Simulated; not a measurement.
## TlBr3 (model cell, started as ReO3 type), mode at q = (0, 0, -0.5) of 49.8i cm⁻¹, pattern of space group no. 123: energy from the parent against largest atomic shift, fitted and tested on a withheld row

System: TlBr3 (model cell, started as ReO3 type), mode at q = (0, 0, -0.5) of 49.8i cm⁻¹, pattern of space group no. 123, 2 Tl and 6 Br in the cell. Cell as run: a = 5.518, b = 5.518, c = 11.036 Å, angles 90.0, 90.0, 90.0°, 8 atoms. From the study “What TlBr3 (model cell, started as ReO3 type) distorts into”.

Method: DFT PBEsol, scalar-relativistic, plane waves, norm-conserving pseudopotentials. Settings shared by all rows: cutoff 843.553 eV, Methfessel-Paxton occupations, smearing width 0.2 eV. Each path keeps the symmetry of its pattern, so a lower phase may lie along a pattern not tried. Spin-orbit coupling is left out, which can matter for the heavy elements here. A phonon run warned that its eigensolver left some bands unconverged in a pass. The starting cell was built on a prototype and not taken from a measurement, so the phase need not exist.

Results; the value marked ? is withheld:

```
largest atomic shift (Å)  energy from the parent (meV/atom)
                       0                               0.00
                    0.04                              -0.22
                    0.08                              -0.87
                    0.14                              -2.44
                    0.22                                  ?
                    0.32                              -8.42
                    0.45                              -9.41
                     0.6                               1.20
```

**Question.** Choose a law, fit it, and give the withheld energy from the parent (largest atomic shift = 0.22 Å).

**Law.** Measured from the parent, where it is zero, the energy is expanded in even powers of the amplitude, as for a mode whose two signs are alike. In symbols, E = c2 u² + c4 u⁴ + c6 u⁶, with energy from the parent in meV/atom.

**Fit.** Least squares on 6 rows gives c2 = -124.91, c4 = 429.279 and c6 = -202.994.

| largest atomic shift (Å) | computed | fit | computed − fit |
| --- | --- | --- | --- |
| 0.04 | -0.22 | -0.199 | -0.021 |
| 0.08 | -0.87 | -0.782 | -0.088 |
| 0.14 | -2.44 | -2.285 | -0.155 |
| 0.32 | -8.42 | -8.507 | 0.087 |
| 0.45 | -9.41 | -9.377 | -0.033 |
| 0.6 | 1.20 | 1.196 | 0.004 |

The quadratic term is negative, so the parent is unstable along this mode; the fit's minimum lies at u = 0.406 Å, 9.83 meV/atom down.

**Prediction.** At largest atomic shift = 0.22 Å the law predicts -5.063 meV/atom. The computed value is -5.12 meV/atom, 0.057 below the prediction (1.1 % of it). The row lies between fitted rows, so this is an interpolation. The miss is smaller than the rms residual of the fit, 0.083.

Measured cost of this study's runs, whether or not they are used above (PBEsol, TlBr3, cutoff 843.6 eV), all on 4 threads of AMD EPYC 7R13 (Zen 3), shared host:

| run | atoms | k-mesh | q-mesh | runs | wall time |
| --- | --- | --- | --- | --- | --- |
| SCF | 4 | 4×4×4 | – | 1 | 1.6 s |
| cell relaxation | 4 | 8×8×8 | – | 2 | 9.7 to 14 s each |
| DFPT phonons | 4 | 8×8×8 | – | 1 | 97 s |
| DFPT phonons | 4 | 8×8×8 | 2×2×2 | 1 | 6.8 min |
| SCF | 8 | 6×6×4 | – | 8 | 16 to 19 s each |

[Logs are printed without paths, hosts, clocks, repeated set-up lines and the standing remarks that a program may print on its own settings, such as how far it seeks lower states.]

[Hosts, paths, dates, database ids (printed as entryN), source tags and the programs' standing remarks are cut or masked in the printed files.]
